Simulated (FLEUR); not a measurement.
## 1 ML Ni on Ir(111), hcp site, 4 substrate layers: moments or none

Wanted: the moments of 1 ML Ni on Ir(111), hcp site, 4 substrate layers and the energy gained by spin polarisation.

Program: FLEUR MaX-R8.1. Level of theory: PBEsol; all-electron FLAPW film, Dirac cores, scalar-relativistic bands. Results are calculated unless marked as measured.

**1. The structure**

The cell holds 5 atoms: 4 Ir and 1 Ni. Its edges and angles: a = 2.709 Å, b = 2.709 Å, c = 22.706 Å, α = 90.0°, β = 90.0°, γ = 120.0°. Pseudomorphic film on a typed substrate lattice, hard-sphere layer spacings, unrelaxed. Vacuum lies along c.

As a file:

```xyz
5
Lattice="2.7091 0.0000 0.0000 -1.3545 2.3461 0.0000 0.0000 0.0000 22.7059" Properties=species:S:1:pos:R:3
Ir    0.0000    0.0000    7.0000
Ir    1.3545    0.7820    9.2120
Ir    0.0000    1.5641   11.4239
Ir    0.0000    0.0000   13.6358
Ni    0.0000    1.5641   15.7059
```

**2. Start 1: ferro +**

The parallel start comes first: it shows whether parallel moments hold.

inpgen writes inp.xml from crystal.txt; cutoffs, mixing, functional, smearing and local orbitals are then set in the file. The k list default-1 (kpts.xml, not shown) is a Γ-centred 12×12×1 mesh; where the ranks do not divide the number of points, some are split in two of half the weight.

inp.xml

```
<?xml version="1.0" encoding="UTF-8" standalone="no"?>
<fleurInput fleurInputVersion="0.39">
   <comment>
      NiIr4
   </comment>
   <calculationSetup>
      <cutoffs Kmax="3.6" Gmax="10.8" GmaxXC="10.8" numbands="0"/>
      <scfLoop itmax="120" minDistance="0.00002" maxIterBroyd="15" imix="Anderson" alpha="0.03" precondParam="0.0" spinf="2.0" sdNocoIR="T"/>
      <coreElectrons ctail="T" frcor="F" kcrel="0" coretail_lmax="0"/>
      <xcFunctional name="PBEs" relativisticCorrections="F"/>
      <magnetism jspins="2"/>
      <soc l_soc="F" theta="0.0" phi="0.0" spav="F"/>
      <expertModes spex="0" secvar="F"/>
      <geometryOptimization l_f="F" forcealpha="1.0" forcemix="BFGS" epsdisp="0.00001" epsforce="0.00001"/>
      <ldaU l_linMix="F" mixParam="0.05" spinf="1.0"/>
   </calculationSetup>
   <cell>
      <bzIntegration valenceElectrons="78.0" mode="hist" fermiSmearingEnergy="0.00183747">
         <kPointListSelection listName="default-1"/>
         <xi:include xmlns:xi="http://www.w3.org/2001/XInclude" href="kpts.xml"> </xi:include>
      </bzIntegration>
      <xi:include xmlns:xi="http://www.w3.org/2001/XInclude" href="sym.xml"> </xi:include>
      <filmLattice scale="1.0" dVac="21.91" dTilda="24.41">
         <bravaisMatrixFilm>
            <row-1>    5.1193957998309152     0.0000001793917010</row-1>
            <row-2>   -2.5596980552698421     4.4335267249784467</row-2>
         </bravaisMatrixFilm>
         <vacuumEnergyParameters vacuum="1" spinUp="-.25" spinDown="-.25"/>
         <vacuumEnergyParameters vacuum="2" spinUp="-.25" spinDown="-.25"/>
      </filmLattice>
   </cell>
   <atomSpecies>
      <species name="Iridium (Ir)" element="Ir" atomicNumber="77">
         <mtSphere radius="2.33" gridPoints="771" logIncrement="0.017"/>
         <atomicCutoffs lmax="8" lnonsphr="6"/>
         <electronConfig flipSpins="F">
            <coreConfig>(1s1/2) (2s1/2) (2p1/2) (2p3/2) (3s1/2) (3p1/2) (3p3/2) (4s1/2) (3d3/2) (3d5/2) (4p1/2) (4p3/2) (5s1/2) (4d3/2) (4d5/2) (4f5/2) (4f7/2)</coreConfig>
            <valenceConfig>(5p1/2) (5p3/2) (6s1/2) (5d3/2) (5d5/2)</valenceConfig>
            <stateOccupation state="(5d3/2)" spinUp="1.400000" spinDown="1.400000"/>
            <stateOccupation state="(5d5/2)" spinUp="2.100000" spinDown="2.100000"/>
         </electronConfig>
         <energyParameters s="6" p="6" d="5" f="5"/>
         <lo type="SCLO" l="1" n="5" eDeriv="0"/>
      </species>
      <species name="Nickel (Ni1.001" element="Ni" atomicNumber="28">
         <mtSphere radius="2.33" gridPoints="771" logIncrement="0.016"/>
         <atomicCutoffs lmax="8" lnonsphr="6"/>
         <electronConfig flipSpins="F">
            <coreConfig>(1s1/2) (2s1/2) (2p1/2) (2p3/2)</coreConfig>
            <valenceConfig>(3s1/2) (3p1/2) (3p3/2) (4s1/2) (3d3/2) (3d5/2)</valenceConfig>
            <stateOccupation state="(3d3/2)" spinUp="1.6" spinDown="1.6"/>
            <stateOccupation state="(3d5/2)" spinUp="2.9005" spinDown="1.8995"/>
         </electronConfig>
         <energyParameters s="4" p="4" d="3" f="4"/>
         <lo type="SCLO" l="0" n="3" eDeriv="0"/>
         <lo type="SCLO" l="1" n="3" eDeriv="0"/>
      </species>
   </atomSpecies>
   <atomGroups>
      <atomGroup species="Iridium (Ir)">
         <filmPos label="                   1">.0000000000 .0000000000 -8.2258866062</filmPos>
         <force calculate="T" relaxXYZ="TTT"/>
      </atomGroup>
      <atomGroup species="Iridium (Ir)">
         <filmPos label="                   2">-1.000/3.000 1.000/3.000 -4.0459210566</filmPos>
         <force calculate="T" relaxXYZ="TTT"/>
      </atomGroup>
      <atomGroup species="Iridium (Ir)">
         <filmPos label="                   3">1.000/3.000 -1.000/3.000 .1340444930</filmPos>
         <force calculate="T" relaxXYZ="TTT"/>
      </atomGroup>
      <atomGroup species="Iridium (Ir)">
         <filmPos label="                   4">.0000000000 .0000000000 4.3140100426</filmPos>
         <force calculate="T" relaxXYZ="TTT"/>
      </atomGroup>
      <atomGroup species="Nickel (Ni1.001">
         <filmPos label="                   5">1.000/3.000 -1.000/3.000 8.2258866062</filmPos>
         <force calculate="T" relaxXYZ="TTT"/>
      </atomGroup>
   </atomGroups>
   <output dos="F" band="F" slice="F">
      <bandDOS minEnergy="-.5*Htr" maxEnergy="0.5*Htr" sigma="0.015" storeEVData="T"/>
      <plotting iplot="0" polar="F">
         <plot TwoD="T" vec1="  1.0  0.0  0.0" vec2="  0.0  1.0  0.0" vec3="  0.0  0.0  1.0" zero="  0.0  0.0 -0.5" file="plot"/>
      </plotting>
      <moessbauerParams electricFieldGradient="F" isomerShift="F" coreHyperfine="F" valenceHyperfine="F"/>
   </output>
</fleurInput>
```

crystal.txt

```
NiIr4
&input film=T cartesian=F /
2.70906759090  0.00000009493  0.00000000000
-1.35453387766  2.34612130682  0.00000000000
0.00000000000  0.00000000000  1.00000000000
1.8897261246
1.0 1.0 1.0

5
77 0.00000000000  0.00000000000  -8.22588660623
77 0.66666666667  0.33333333333  -4.04592105660
77 0.33333333333  0.66666666667  0.13404449303
77 0.00000000000  0.00000000000  4.31401004265
28 0.33333333333  0.66666666667  8.22588660623 : 1.001

&kpt div1=12 div2=12 div3=1 gamma=T /
```

The run is started by

```bash
$ OMP_NUM_THREADS=1 inpgen -f crystal.txt > inpgen.log  # inp.xml is then edited as shown
$ OMP_NUM_THREADS=1 mpirun -n 4 fleur_MPI > fleur.log
```

Log:

```text
Welcome to FLEUR        (www.flapw.de)
      MaX-Release 8.1          (www.max-centre.eu)

 ========== k-point set info ==========
 Selected k-point list: default-1
 k-point list type: mesh
 0 x 0 x 0
 Number of k points: 20

 ------------Calculation Setup---------------------------
 Number of MPI-tasks      :            4
 Number of PE/node        :            4
 Number of OMP-threads    :            1
 k-points in parallel     :            4
 pe's per k-point         :            1
 No of k-point loops      :            5
 Eigenvalue solver        :       lapack
 Number of basis functions:          479
 Approximate size of matrices (H+S) per k-point:         0.007 GB
 --------------------------------------------------------
 Iteration:     1   Distance:      19.82397495 me/bohr^3
 Iteration:     2   Distance:      41.69497455 me/bohr^3
 Iteration:     3   Distance:      22.00514026 me/bohr^3
 Iteration:     4   Distance:      26.57388980 me/bohr^3
 Iteration:     5   Distance:      26.91379360 me/bohr^3
 Iteration:     6   Distance:      25.58165730 me/bohr^3
 Iteration:     7   Distance:      12.51411238 me/bohr^3
 Iteration:     8   Distance:      12.87131016 me/bohr^3
 Iteration:     9   Distance:      19.82900847 me/bohr^3
 Iteration:    10   Distance:       9.84641078 me/bohr^3
[... 77 iterations left out ...]
 Iteration:    88   Distance:       0.00012860 me/bohr^3
 Iteration:    89   Distance:       0.00013083 me/bohr^3
 Iteration:    90   Distance:       0.00007391 me/bohr^3
 Iteration:    91   Distance:       0.00032792 me/bohr^3
 Iteration:    92   Distance:       0.00025099 me/bohr^3
 Iteration:    93   Distance:       0.00011898 me/bohr^3
 Iteration:    94   Distance:       0.00006450 me/bohr^3
 Iteration:    95   Distance:       0.00005829 me/bohr^3
 Iteration:    96   Distance:       0.00005225 me/bohr^3
 Iteration:    97   Distance:       0.00000812 me/bohr^3

 ********************************************************************
 Run finished successfully
 Stop message:
   all done
 ********************************************************************

--- out.xml (last complete iteration) ---
<iteration numberForCurrentRun="   97" overallNumber="   97">
         [... left out ...]
         <bandgap value="0.0048998118" units="eV"/>
         <sumValenceSingleParticleEnergies value="-85.3099537757" units="Htr"/>
         <FermiEnergy value="-0.1838511472" units="Htr"/>
         <valenceDensity>
            <mtCharges spin="1">
               <mtCharge atomType="1" total="6.3511691" s="0.2024255" p="3.1076144" d="3.0168426" f="0.0193982"/>
               <mtCharge atomType="2" total="6.4093895" s="0.1986508" p="3.1420066" d="3.0326843" f="0.0294224"/>
               <mtCharge atomType="3" total="6.4071467" s="0.2003931" p="3.1433864" d="3.0275450" f="0.0292587"/>
               <mtCharge atomType="4" total="6.4305415" s="0.2016741" p="3.1359358" d="3.0619969" f="0.0249479"/>
               <mtCharge atomType="5" total="8.6864002" s="1.1986685" p="3.1405349" d="4.3344159" f="0.0096929"/>
            </mtCharges>
            <mtCharges spin="2">
               <mtCharge atomType="1" total="6.3795141" s="0.2025741" p="3.1080032" d="3.0445383" f="0.0194938"/>
               <mtCharge atomType="2" total="6.4256131" s="0.1986342" p="3.1417904" d="3.0490732" f="0.0294704"/>
               <mtCharge atomType="3" total="6.4331512" s="0.2010219" p="3.1446578" d="3.0516555" f="0.0292591"/>
               <mtCharge atomType="4" total="6.3810684" s="0.2016599" p="3.1368445" d="3.0113591" f="0.0252064"/>
               <mtCharge atomType="5" total="8.3086234" s="1.1989487" p="3.1454525" d="3.9513228" f="0.0098220"/>
            </mtCharges>
            <spinDependentCharge spin="1" total="39.1667810" interstitial="4.7623736" mtSpheres="34.2846470" vacuum1="0.0424746" vacuum2="0.0772858"/>
            <spinDependentCharge spin="2" total="38.8332193" interstitial="4.7840470" mtSpheres="33.9279702" vacuum1="0.0433887" vacuum2="0.0778134"/>
            <totalCharge value="78.0000003418"/>
         </valenceDensity>
         [... left out ...]
         <allElectronCharges>
            <spinDependentCharge spin="1" total="168.1667810" interstitial="4.7704142" mtSpheres="163.2765970" vacuum1="0.0424746" vacuum2="0.0772952"/>
            <spinDependentCharge spin="2" total="167.8332193" interstitial="4.7920887" mtSpheres="162.9199190" vacuum1="0.0433887" vacuum2="0.0778228"/>
            <totalCharge value="336.0000002534"/>
         </allElectronCharges>
         <magneticMomentsInMTSpheres units="muBohr">
            <globalMagMoment atomType="1" vec="0.00000   0.00000  -0.02834"/>
            <localMagMoment atomType="1" vec="0.00000   0.00000  -0.02834"/>
            <globalMagMoment atomType="2" vec="0.00000   0.00000  -0.01622"/>
            <localMagMoment atomType="2" vec="0.00000   0.00000  -0.01622"/>
            <globalMagMoment atomType="3" vec="0.00000   0.00000  -0.02600"/>
            <localMagMoment atomType="3" vec="0.00000   0.00000  -0.02600"/>
            <globalMagMoment atomType="4" vec="0.00000   0.00000   0.04947"/>
            <localMagMoment atomType="4" vec="0.00000   0.00000   0.04947"/>
            <globalMagMoment atomType="5" vec="0.00000   0.00000   0.37778"/>
            <localMagMoment atomType="5" vec="0.00000   0.00000   0.37778"/>
         </magneticMomentsInMTSpheres>
         <moessbauerParams unitsHFF="kG" unitsIS="e/bohr^3" unitsEFG="Htr/bohr^2">
         </moessbauerParams>
         <totalEnergy value="   -72931.8971620058" units="Htr">
            <sumOfEigenvalues value="   -44896.5812955347">
               <coreElectrons value="-44811.2713417591"/>
               <valenceElectrons value="-85.3099537757"/>
            </sumOfEigenvalues>
            <densityCoulombPotentialIntegral value="-125935.3382183958"/>
            <densityEffectivePotentialIntegral value="-127829.9392233035"/>
            <chargeDenXCDenIntegral value="-1438.6401349770"/>
            <FockExchangeEnergyValence value="0.0000000000"/>
            <FockExchangeEnergyCore value="0.0000000000"/>
            <atomTypeDependentContributions atomType="1">
               <electronNucleiInteractionDifferentMTs value="22381.1918219366"/>
               <MadelungTerm value="-27.1989457904"/>
            </atomTypeDependentContributions>
            <atomTypeDependentContributions atomType="2">
               <electronNucleiInteractionDifferentMTs value="22383.2368609873"/>
               <MadelungTerm value="-24.4994578905"/>
            </atomTypeDependentContributions>
            <atomTypeDependentContributions atomType="3">
               <electronNucleiInteractionDifferentMTs value="22383.3221591459"/>
               <MadelungTerm value="-24.3682540994"/>
            </atomTypeDependentContributions>
            <atomTypeDependentContributions atomType="4">
               <electronNucleiInteractionDifferentMTs value="22382.7427678266"/>
               <MadelungTerm value="-25.2188977816"/>
            </atomTypeDependentContributions>
            <atomTypeDependentContributions atomType="5">
               <electronNucleiInteractionDifferentMTs value="1823.3126027282"/>
               <MadelungTerm value="-3.8540774132"/>
            </atomTypeDependentContributions>
            <tkbTimesEntropy value="0.0016506473"/>
            <freeEnergy value="-72931.8988126531"/>
            <extrapolationTo0K value="-72931.8979873294"/>
         </totalEnergy>
         <densityConvergence units="me/bohr^3">
            <chargeDensity spin="1" distance="0.0000056244"/>
            <chargeDensity spin="2" distance="0.0000042677"/>
            <overallChargeDensity distance="0.0000081246"/>
            <spinDensity distance="0.0000058039"/>
         </densityConvergence>
      </iteration>
```

The job ended after 2.8 min (4 MPI ranks of Intel Xeon 6975P-C (Granite Rapids), shared host; peak memory 0.43 GiB).

Spin moment in the muffin-tin sphere by atom:

| atom | spin moment in the muffin-tin sphere (μB) |
| --- | --- |
| Ir1 | -0.028 |
| Ir2 | -0.016 |
| Ir3 | -0.026 |
| Ir4 | 0.050 |
| Ni5 | 0.378 |

This step gave:

| Property | Result |
| --- | --- |
| free energy | -1984578.0682 eV |
| program's band gap on this mesh (in a metal only a level spacing) | 0.004900 eV |
| magnetization | 0.3336 μB |
| final state | ferromagnetic |

After 97 cycles the largest moment stands at 0.378 μB.

**3. Start 2: no spin polarisation**

A spinless run gives the zero against which the gain from the moments is read.

Changes to inp.xml since step 2:

```diff
@@ -10,3 +10,3 @@
       <xcFunctional name="PBEs" relativisticCorrections="F"/>
-      <magnetism jspins="2"/>
+      <magnetism jspins="1"/>
       <soc l_soc="F" theta="0.0" phi="0.0" spav="F"/>
@@ -44,3 +44,3 @@
       </species>
-      <species name="Nickel (Ni1.001" element="Ni" atomicNumber="28">
+      <species name="Nickel (Ni)" element="Ni" atomicNumber="28">
          <mtSphere radius="2.33" gridPoints="771" logIncrement="0.016"/>
@@ -50,4 +50,4 @@
             <valenceConfig>(3s1/2) (3p1/2) (3p3/2) (4s1/2) (3d3/2) (3d5/2)</valenceConfig>
-            <stateOccupation state="(3d3/2)" spinUp="1.6" spinDown="1.6"/>
-            <stateOccupation state="(3d5/2)" spinUp="2.9005" spinDown="1.8995"/>
+            <stateOccupation state="(3d3/2)" spinUp="1.600000" spinDown="1.600000"/>
+            <stateOccupation state="(3d5/2)" spinUp="2.400000" spinDown="2.400000"/>
          </electronConfig>
@@ -75,3 +75,3 @@
       </atomGroup>
-      <atomGroup species="Nickel (Ni1.001">
+      <atomGroup species="Nickel (Ni)">
          <filmPos label="                   5">1.000/3.000 -1.000/3.000 8.2258866062</filmPos>
```

Changes to crystal.txt since step 2:

```diff
@@ -13,3 +13,3 @@
 77 0.00000000000  0.00000000000  4.31401004265
-28 0.33333333333  0.66666666667  8.22588660623 : 1.001
+28 0.33333333333  0.66666666667  8.22588660623
```

Log:

```text
[banner, memory and clock lines left out]
Welcome to FLEUR        (www.flapw.de)
      MaX-Release 8.1          (www.max-centre.eu)

 ========== k-point set info ==========
 Selected k-point list: default-1
 k-point list type: mesh
 0 x 0 x 0
 Number of k points: 20

 ------------Calculation Setup---------------------------
 Number of PE/node        :            4
 Number of OMP-threads    :            1
 k-points in parallel     :            4
 pe's per k-point         :            1
 No of k-point loops      :            5
 Eigenvalue solver        :       lapack
 Number of basis functions:          479
 Approximate size of matrices (H+S) per k-point:         0.007 GB
 Iteration:     1   Distance:      15.57616963 me/bohr^3
 Iteration:     2   Distance:      34.72287257 me/bohr^3
 Iteration:     3   Distance:      25.49792162 me/bohr^3
 Iteration:     4   Distance:      26.33295396 me/bohr^3
 Iteration:     5   Distance:      25.65325170 me/bohr^3
 Iteration:     6   Distance:      71.51687439 me/bohr^3
 Iteration:     7   Distance:      71.17919110 me/bohr^3
 Iteration:     8   Distance:      56.75742684 me/bohr^3
 Iteration:     9   Distance:      35.96598739 me/bohr^3
 Iteration:    10   Distance:      11.27604304 me/bohr^3
[... 31 iterations left out ...]
 Iteration:    42   Distance:       0.00024180 me/bohr^3
 Iteration:    43   Distance:       0.00023340 me/bohr^3
 Iteration:    44   Distance:       0.00140187 me/bohr^3
 Iteration:    45   Distance:       0.00015167 me/bohr^3
 Iteration:    46   Distance:       0.00020589 me/bohr^3
 Iteration:    47   Distance:       0.00020568 me/bohr^3
 Iteration:    48   Distance:       0.00004176 me/bohr^3
 Iteration:    49   Distance:       0.00003564 me/bohr^3
 Iteration:    50   Distance:       0.00005558 me/bohr^3
 Iteration:    51   Distance:       0.00000984 me/bohr^3

 ********************************************************************
 Run finished successfully
 Stop message:
   all done
 ********************************************************************

--- out.xml (last complete iteration) ---
<iteration numberForCurrentRun="   51" overallNumber="   51">
         [... left out ...]
         <bandgap value="0.0014042991" units="eV"/>
         <sumValenceSingleParticleEnergies value="-85.3060298873" units="Htr"/>
         <FermiEnergy value="-0.1841638431" units="Htr"/>
         <valenceDensity>
            <mtCharges spin="1">
               <mtCharge atomType="1" total="12.7306698" s="0.4049234" p="6.2156639" d="6.0613886" f="0.0389014"/>
               <mtCharge atomType="2" total="12.8350044" s="0.3972776" p="6.2837932" d="6.0817699" f="0.0588935"/>
               <mtCharge atomType="3" total="12.8403660" s="0.4014366" p="6.2882211" d="6.0790726" f="0.0585177"/>
               <mtCharge atomType="4" total="12.8100629" s="0.4034458" p="6.2726571" d="6.0717270" f="0.0502320"/>
               <mtCharge atomType="5" total="16.9983478" s="2.3959405" p="6.2844107" d="8.2923314" f="0.0194998"/>
            </mtCharges>
            <spinDependentCharge spin="1" total="78.0000003" interstitial="9.5450122" mtSpheres="68.2144508" vacuum1="0.0854737" vacuum2="0.1550636"/>
            <totalCharge value="78.0000003421"/>
         </valenceDensity>
         [... left out ...]
         <totalEnergy value="   -72931.8970475555" units="Htr">
            <sumOfEigenvalues value="   -44896.6770779811">
               <coreElectrons value="-44811.3710480938"/>
               <valenceElectrons value="-85.3060298873"/>
            </sumOfEigenvalues>
            <densityCoulombPotentialIntegral value="-125935.4291125275"/>
            <densityEffectivePotentialIntegral value="-127830.0290308235"/>
            <chargeDenXCDenIntegral value="-1438.6393290579"/>
            <FockExchangeEnergyValence value="0.0000000000"/>
            <FockExchangeEnergyCore value="0.0000000000"/>
         [... left out ...]
            <tkbTimesEntropy value="0.0016548569"/>
            <freeEnergy value="-72931.8987024124"/>
            <extrapolationTo0K value="-72931.8978749839"/>
         </totalEnergy>
         <densityConvergence units="me/bohr^3">
            <chargeDensity spin="1" distance="0.0000098432"/>
         </densityConvergence>
      </iteration>
```

Run time: 52 s. Hardware: 4 MPI ranks; peak memory 0.33 GiB.

Numbers from this step:

```
free energy                                                       : -1984578.0652 eV
program's band gap on this mesh (in a metal only a level spacing) : 0.001404 eV
final state                                                       : non-magnetic (no spin polarisation)
```

It lies 3.00 meV a seeded atom over the first start.

**4. Energies of the orders**

Free energies are divided by the number of seeded atoms.

Orders:

| start | final state | typed order kept | energy over the lowest (meV a seeded atom) | largest sphere moment (μB) | net moment (μB a primitive cell) | mesh matched | CPU time (s) |
| --- | --- | --- | --- | --- | --- | --- | --- |
| ferro + | ferromagnetic | yes | 0 | 0.3778 | 0.3336 | yes | 673.2 |
| no spin polarisation | non-magnetic | - | 3 | 0 | 0 | yes | 208.1 |

(Part 1 of 2 ends here.)

[Logs and program files are shortened in this print: banners, set-up blocks, solver, clock and traceback lines can be left out without a mark of their own.]

[Logs are printed without paths, hosts, clocks, repeated set-up lines and the standing remarks that a program may print on its own settings, such as how far it seeks lower states.]

[Hosts, paths, dates, database ids (printed as entryN), source tags and the programs' standing remarks are cut or masked in the printed files.]

[Where a cell is said to come from a database of computed structures, the database is the Materials Project.]
